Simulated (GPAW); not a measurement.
**Core-hole calculation of the Si K edge in diamond-type (Si)₁₋ₓ(Ge)ₓ at x = 0.75**

Aim: the Si K edge in diamond-type (Si)₁₋ₓ(Ge)ₓ at x = 0.75, one member of a composition series.

Method: X-ray absorption from dipole matrix elements to empty bands, plane-wave PAW LDA, in GPAW 26.7.0.

### 1. The structure

The cell holds 16 atoms: 4 Si and 12 Ge. Its edges and angles: a = 7.921 Å, b = 7.921 Å, c = 7.921 Å, α = 60.0°, β = 60.0°, γ = 60.0°. 16-atom diamond-type cell, 12 of 16 Si sites taken by Ge at random, lattice constants typed for the ends and interpolated (Vegard).

### 2. Relaxation

Bond lengths around the absorber set the edge shape, so the atoms are relaxed before any spectrum.

relax.py reads:

```python
import numpy as np
from ase import Atoms
from ase.parallel import parprint, paropen
from gpaw import GPAW, PW, FermiDirac, Mixer, MixerDif, setup_paths
from ase.optimize import BFGS

atoms = Atoms('SiGe2SiGe9SiGeSi',
    cell=[[0, 5.60125, 5.60125],
     [5.60125, 0, 5.60125],
     [5.60125, 5.60125, 0]],
    scaled_positions=[[0.003315, 0.003209, 0.001243],
     [0.125822, 0.125402, 0.121893],
     [0.99828, 0.995983, 0.499836],
     [0.122345, 0.125536, 0.621696],
     [0.998372, 0.499416, 0.999026],
     [0.123857, 0.624979, 0.125463],
     [0.998561, 0.499725, 0.501248],
     [0.125963, 0.622152, 0.621398],
     [0.503059, 0.000656, 0.000333],
     [0.627864, 0.12216, 0.127349],
     [0.50193, 0.001906, 0.503028],
     [0.627209, 0.125072, 0.628744],
     [0.497565, 0.50047, 0.002747],
     [0.624109, 0.623875, 0.124624],
     [0.495799, 0.500733, 0.499736],
     [0.624776, 0.624749, 0.623808]],
    pbc=True)
atoms.calc = GPAW(legacy_gpaw=True, mode=PW(400, force_complex_dtype=True), xc='LDA', setups={},
    kpts={'size': (3, 3, 3), 'gamma': True}, occupations=FermiDirac(0.08),
    charge=0, mixer=Mixer(0.1, 5, 50), maxiter=150,
    convergence={'density': 0.0001, 'eigenstates': 1e-6}, txt='relax.txt')
steps = []
opt = BFGS(atoms, logfile='-')
opt.attach(lambda: steps.append([atoms.get_potential_energy(), float(np.linalg.norm(atoms.get_forces(), axis=1).max())]))
done = opt.run(fmax=0.05, steps=30)
out = dict(done=bool(done), steps=steps, frac=atoms.get_scaled_positions().tolist())
import json
with paropen('out.json', 'w') as f:
    json.dump(out, f)
```

The run is started by

```bash
> OMP_NUM_THREADS=1 mpirun -n 4 gpaw python relax.py
```

Numbers of over 12 decimals in the logs are rounded to 6 here.

The log of the run:

```text
Input parameters:
  convergence: {density: 0.0001,
                eigenstates: 1e-06}
  kpts: {gamma: True,
         size: (3, 3, 3)}
  maxiter: 150
  mixer: {backend: pulay,
          beta: 0.1,
          method: separate,
          nmaxold: 5,
          weight: 50}
  mode: {ecut: 400.0,
         force_complex_dtype: True,
         name: pw}
  occupations: {fixmagmom: False,
                name: fermi-dirac,
[...]
No difference between direct/indirect transitions

Forces in eV/Ang:
[...]
14 Ge    0.00119    0.01213   -0.01096
 15 Si   -0.00219    0.01126    0.00576
Step     Time          Energy          fmax
BFGS:    0 02:34:40      -85.397681        0.999264
BFGS:    1 02:34:55      -85.462831        0.749841
BFGS:    2 02:35:11      -85.559356        0.191153
BFGS:    3 02:35:20      -85.561177        0.148590
BFGS:    4 02:35:33      -85.563622        0.040626
[key lines of the parts left out:]
Converged after 8 iterations.
Dipole moment: (-23.530261, -23.562760, -22.609140) |e|*Ang
Free energy:    -85.563622
Fermi level: 5.65508
```

Run time: 82 s. Hardware: 4 MPI ranks of Intel Xeon Platinum 8488C (Sapphire Rapids), shared host; peak memory 0.31 GiB; 5.4 min of CPU time.

In 4 steps the energy fell by 166 meV (energies extrapolated to zero smearing) and the largest force to 0.041 eV/Å. Atom 1 (Si; the text counts from 1, the script from 0) is among those that moved most, by 0.06 Å.

### 3. The field without a hole

A plain self-consistent run shows whether there is a gap, which decides the set-up of the core-hole run.

scf.py reads:

```python
import numpy as np
from ase import Atoms
from ase.parallel import parprint, paropen
from gpaw import GPAW, PW, FermiDirac, Mixer, MixerDif, setup_paths
from gpaw.test import gen
setup_paths.insert(0, '.')
gen('Si', name='nch1s', xcname='LDA', corehole=(1, 0, 0), write_xml=True)
from gpaw.mpi import world
world.barrier()

atoms = Atoms('SiGe2SiGe9SiGeSi',
    cell=[[0, 5.60125, 5.60125],
     [5.60125, 0, 5.60125],
     [5.60125, 5.60125, 0]],
    scaled_positions=[[0.0033436, 0.0020475, 0.9943117],
     [0.1256192, 0.124125, 0.1222543],
     [0.0019112, 0.9991638, 0.5002588],
     [0.1234101, 0.122282, 0.6278788],
     [0.9949475, 0.5020491, 0.0006396],
     [0.1221305, 0.6299632, 0.1231311],
     [0.9949429, 0.496123, 0.5024748],
     [0.124123, 0.6228421, 0.6242602],
     [0.5034886, 0.9954841, 0.0035882],
     [0.6312593, 0.1227711, 0.1262085],
     [0.4971919, 0.9978645, 0.5055063],
     [0.6255959, 0.1254272, 0.6272258],
     [0.5014899, 0.5020556, 0.9976707],
     [0.6243168, 0.624714, 0.1243881],
     [0.5020334, 0.5033826, 0.4967486],
     [0.6230116, 0.6257247, 0.6256326]],
    pbc=True)
atoms.calc = calc = GPAW(legacy_gpaw=True, mode=PW(400, force_complex_dtype=True), xc='LDA', setups={0: 'nch1s'},
    kpts={'size': (3, 3, 3), 'gamma': True}, occupations=FermiDirac(0.05),
    charge=0, mixer=Mixer(0.1, 5, 50), maxiter=150,
    convergence={'density': 0.0001, 'eigenstates': 1e-6}, txt='scf.txt')
energy = atoms.get_potential_energy() + calc.get_reference_energy()
ef = calc.get_fermi_level()
out = dict(energy=energy, fermi=ef, forces=atoms.get_forces().tolist())
parprint(f'all-electron energy {energy:.4f} eV, Fermi level {ef:.4f} eV')
ev = np.array([[calc.get_eigenvalues(k, s) for k in range(len(calc.get_ibz_k_points()))] for s in range(calc.get_number_of_spins())])
out['homo'], out['lumo'], out['counts'] = ev[ev < ef].max(), ev[ev > ef].min(), sorted(set((ev < ef).sum((0, 2)).tolist()))
out['filled'] = (ev[:, 0] < ef).sum(1).tolist()
import json
with paropen('out.json', 'w') as f:
    json.dump(out, f)
```

The run is started by

```bash
> OMP_NUM_THREADS=1 mpirun -n 4 gpaw python scf.py
```

The log of the run:

```text
Input parameters:
  convergence: {density: 0.0001,
                eigenstates: 1e-06}
  kpts: {gamma: True,
         size: (3, 3, 3)}
  maxiter: 150
  mixer: {backend: pulay,
          beta: 0.1,
          method: separate,
          nmaxold: 5,
          weight: 50}
  mode: {ecut: 400.0,
         force_complex_dtype: True,
         name: pw}
  occupations: {fixmagmom: False,
                name: fermi-dirac,
                width: 0.05}
  setups: {0: nch1s}

Initialize ...

[... PAW data sets ...]

Reference energy: -715648.665312  # eV

Spin-paired calculation

[... convergence settings ...]
Symmetries present (total): 1
  [... symmetry matrices ...]

27 k-points: 3 x 3 x 3 Monkhorst-Pack grid
14 k-points in the irreducible part of the Brillouin zone
       k-points in crystal coordinates                weights
   0:     0.00000000    0.00000000    0.00000000          1/27
   1:     0.00000000    0.00000000    0.33333333          2/27
   2:     0.00000000    0.33333333   -0.33333333          2/27
   3:     0.00000000    0.33333333    0.00000000          2/27
   4:     0.00000000    0.33333333    0.33333333          2/27
   5:     0.33333333   -0.33333333   -0.33333333          2/27
   6:     0.33333333   -0.33333333    0.00000000          2/27
   7:     0.33333333   -0.33333333    0.33333333          2/27
   8:     0.33333333    0.00000000   -0.33333333          2/27
   9:     0.33333333    0.00000000    0.00000000          2/27
          ...
  13:     0.33333333    0.33333333    0.33333333          2/27

Wave functions: Plane wave expansion
  Cutoff energy: 400.000 eV
  Number of coefficients (min, max): 6374, 6405
  Pulay-stress correction: 0.000000 eV/Ang^3 (de/decut=0.000000)
  Using FFTW library
  Wavefunction extrapolation:
    Improved wavefunction reuse through dual PAW basis

Occupation numbers: Fermi-Dirac:
  width: 0.0500  # eV

Eigensolver
   Davidson(niter=2)

Densities:
  Coarse grid: 40*40*40 grid
  Fine grid: 80*80*80 grid
  Total Charge: 0.000000

Density mixing:
  Method: separate
  Backend: pulay
  Linear mixing parameter: 0.1
  old densities: 5
  Width of damping distribution: 1.1
  Damping of long wavelength oscillations: 50

[... Hamiltonian set-up ...]
Number of atoms: 16
Number of atomic orbitals: 64
Number of bands in calculation: 43
Number of valence electrons: 64
Bands to converge: occupied

... initialized

Initializing position-dependent things.

Density initialized from atomic densities
Creating initial wave functions:
  43 bands from LCAO basis set

                      Ge
                           Ge
             Ge         Si
                  Ge         Ge
                Si
                    Ge
                  Ge
         Ge            GeGe

              Ge

                Si
                    Si
       Ge

Atomic positions and initial magnetic moments

Positions:
   0 Si     5.580857    5.588117    0.030197    ( 0.0000,  0.0000,  0.0000)
   1 Ge     1.380032    1.388401    1.398880    ( 0.0000,  0.0000,  0.0000)
   2 Ge     8.398641    2.812780    5.607271    ( 0.0000,  0.0000,  0.0000)
   3 Si     4.201838    4.208157    1.376183    ( 0.0000,  0.0000,  0.0000)
   4 Ge     2.815685    5.576532    8.385052    ( 0.0000,  0.0000,  0.0000)
   5 Ge     4.218269    1.373772    4.212665    ( 0.0000,  0.0000,  0.0000)
   6 Ge     5.593396    8.387411    8.351833    ( 0.0000,  0.0000,  0.0000)
[...]
13 Si     4.195908    4.193683    6.996134    ( 0.0000,  0.0000,  0.0000)
  14 Ge     5.601985    5.594428    5.631586    ( 0.0000,  0.0000,  0.0000)
  15 Si     7.009165    6.993968    6.994484    ( 0.0000,  0.0000,  0.0000)

Unit cell:
           periodic     x           y           z      points  spacing
  1. axis:    yes    0.000000    5.601250    5.601250    40     0.1617
  2. axis:    yes    5.601250    0.000000    5.601250    40     0.1617
  3. axis:    yes    5.601250    5.601250    0.000000    40     0.1617

  Lengths:   7.921364   7.921364   7.921364
  Angles:   60.000000  60.000000  60.000000

Effective grid spacing dv^(1/3) = 0.1764

iter:   1   -86.500941
iter:   2   -86.338661   -2.11  -0.86
iter:   3   -86.086913   -1.51  -0.90
iter:   4   -85.674671   -2.85  -1.23
iter:   5   -85.602850   -2.65  -1.59
iter:   6   -85.598859   -3.33  -1.70
iter:   7   -85.563189   -3.62  -1.79
iter:   8   -85.560003   -3.15  -2.21
iter:   9   -85.555928c  -4.64  -2.45
iter:  10   -85.555128c  -4.43  -2.76
iter:  11   -85.555098c  -6.48c -3.40
iter:  12   -85.555094c  -6.53c -3.56
iter:  13   -85.555091c  -7.17c -3.67
iter:  14   -85.555092c  -7.55c -3.75
iter:  15   -85.555093c  -7.96c -4.04c

Converged after 15 iterations.

Dipole moment: (-23.525230, -23.557784, -22.605016) |e|*Ang

Energy contributions relative to reference atoms: (reference = -715648.665312)

Kinetic:       +187.952340
Potential:     -168.289396
External:        +0.000000
XC:            -105.213852
Entropy (-ST):   -0.006385
Local:           -0.000993
SIC:             +0.000000
--------------------------
Free energy:    -85.558285
Extrapolated:   -85.555093

Showing only first 2 kpts
 Kpt  Band  Eigenvalues  Occupancy
  0    30      5.53998    1.81265
  0    31      5.55408    1.75894
  0    32      5.73357    0.33528
  0    33      5.76447    0.19588

  1    30      5.04353    1.99999
  1    31      5.05838    1.99999
  1    32      6.18913    0.00004
  1    33      6.38293    0.00000

Fermi level: 5.65345

Gap: 0.179 eV
Transition (v -> c):
  (s=0, k=0, n=31, [0.00, 0.00, 0.00]) -> (s=0, k=0, n=32, [0.00, 0.00, 0.00])
No difference between direct/indirect transitions

Forces in eV/Ang:
  0 Si    0.00659   -0.00283   -0.03241
  1 Ge   -0.00173   -0.00468   -0.02223
  2 Ge    0.01925    0.00480    0.00704
  3 Si    0.02978    0.01934    0.01168
  4 Ge   -0.01777    0.00463    0.00601
  5 Ge   -0.00145    0.01715    0.00603
  6 Ge    0.00216    0.00899    0.02125
[...]
13 Si    0.01528    0.00715    0.00639
 14 Ge    0.00285    0.01107   -0.00694
 15 Si   -0.00289    0.01000    0.00582
Scalar-relativistic atomic LDA calculation for Si (Silicon, Z=14)
Core hole in 1s state (1s occupation: 2.0)
450 radial gridpoints.
|------------------------------------------------|
|------------------------------------------------|
[... the atom generator's iteration count ...]

Energy contributions:
-------------------------
Kinetic:     +289.200818
XC:           -19.595459
Potential:   -558.407745
-------------------------
Total:       -288.802385

state      eigenvalue         ekin         rmax
-----------------------------------------------
1s^2.0 :   -65.348349    92.179850        0.073
2s^2.0 :    -5.098251    13.047377        0.456
2p^6.0 :    -3.513548    12.237934        0.387
3s^2.0 :    -0.399754     1.628943        1.773
3p^2.0 :    -0.152955     1.030438        2.146
-----------------------------------------------
(units: Bohr and Hartree)

Generating PAW setup
Kinetic energy of the core from tauc = 284.492433
Cutoffs:
rc(s)=2.000
rc(p)=2.000
rc(d)=2.000
rc(vbar)=1.800
rc(comp)=2.000
rc(nct)=2.000

Kinetic energy of the core states: 283.882055
Charge: 0.0
Core electrons: 10.0
Valence electrons: 4.0
Pseudo-core charge: 0.185992
Shape function alpha=2.500
Pseudo-electron charge 4.425116
state    eigenvalue         norm
--------------------------------
3s(2) :    -0.399754     1.114161
*s    :     0.600246
3p(2) :    -0.152955     1.005401
*p    :     0.847045
*d    :     0.000000
--------------------------------

Diagonalizing with gridspacing h=0.050

state   all-electron     PAW
-------------------------------
3s:      -0.399754    -0.399911
3p:      -0.152955    -0.153089
*d:                    0.032715
*f:                    0.069217
-------------------------------
all-electron energy -715734.2204 eV, Fermi level 5.6535 eV
```

Run time: 31 s. Hardware: 4 MPI ranks; peak memory 0.31 GiB; 2 min of CPU time.

The mesh shows a gap of only 0.18 eV, so the system is treated as a metal and the core electron is put at the Fermi level (neutral cell).

### 4. Cell without a hole, the energy reference

The photon energy needs a difference of total energies, so the cell and mesh of the coming hole run are first run without a hole.

Edit scf.py of step 3 so:

```diff
@@ -32,3 +32,3 @@
 atoms.calc = calc = GPAW(legacy_gpaw=True, mode=PW(400, force_complex_dtype=True), xc='LDA', setups={0: 'nch1s'},
-    kpts={'size': (3, 3, 3), 'gamma': True}, occupations=FermiDirac(0.05),
+    kpts={'size': (3, 3, 3), 'gamma': True}, occupations=FermiDirac(0.1),
     charge=0, mixer=Mixer(0.1, 5, 50), maxiter=150,
```

The log of the run:

```text
Input parameters:
  convergence: {density: 0.0001,
                eigenstates: 1e-06}
  kpts: {gamma: True,
         size: (3, 3, 3)}
  maxiter: 150
  mixer: {backend: pulay,
          beta: 0.1,
          method: separate,
          nmaxold: 5,
          weight: 50}
  mode: {ecut: 400.0,
         force_complex_dtype: True,
         name: pw}
  occupations: {fixmagmom: False,
                name: fermi-dirac,
[...]
3s(2) :    -0.399754     1.114161
*s    :     0.600246
3p(2) :    -0.152955     1.005401
*p    :     0.847045
*d    :     0.000000
--------------------------------

Diagonalizing with gridspacing h=0.050

state   all-electron     PAW
-------------------------------
3s:      -0.399754    -0.399911
3p:      -0.152955    -0.153089
*d:                    0.032715
*f:                    0.069217
-------------------------------
all-electron energy -715734.2183 eV, Fermi level 5.6500 eV
[key lines of the parts left out:]
Converged after 15 iterations.
Dipole moment: (-23.535650, -23.568130, -22.613992) |e|*Ang
Free energy:    -85.569115
Fermi level: 5.65005
```

Elapsed: 30 s, on 4 MPI ranks; peak memory 0.32 GiB.

Reference energy: -715734.218 eV with the cores included.

(Part 1 of 3 ends here.)

[Banner, clock and machine lines of the logs are left out without a mark of their own.]

[Logs are printed without paths, hosts, clocks, repeated set-up lines and the standing remarks that a program may print on its own settings, such as how far it seeks lower states.]

[Hosts, paths, dates, database ids (printed as entryN), source tags and the programs' standing remarks are cut or masked in the printed files.]

[Lists of maxima count a maximum above −3 eV only where it reaches 4 % of the highest in the window and stands out from its surroundings by 2 % of it (1.5 % where it reaches 55 %); shoulders and weaker maxima are passed over, and of the rest the first, up to two pre-edge ones and the few strongest are named.]
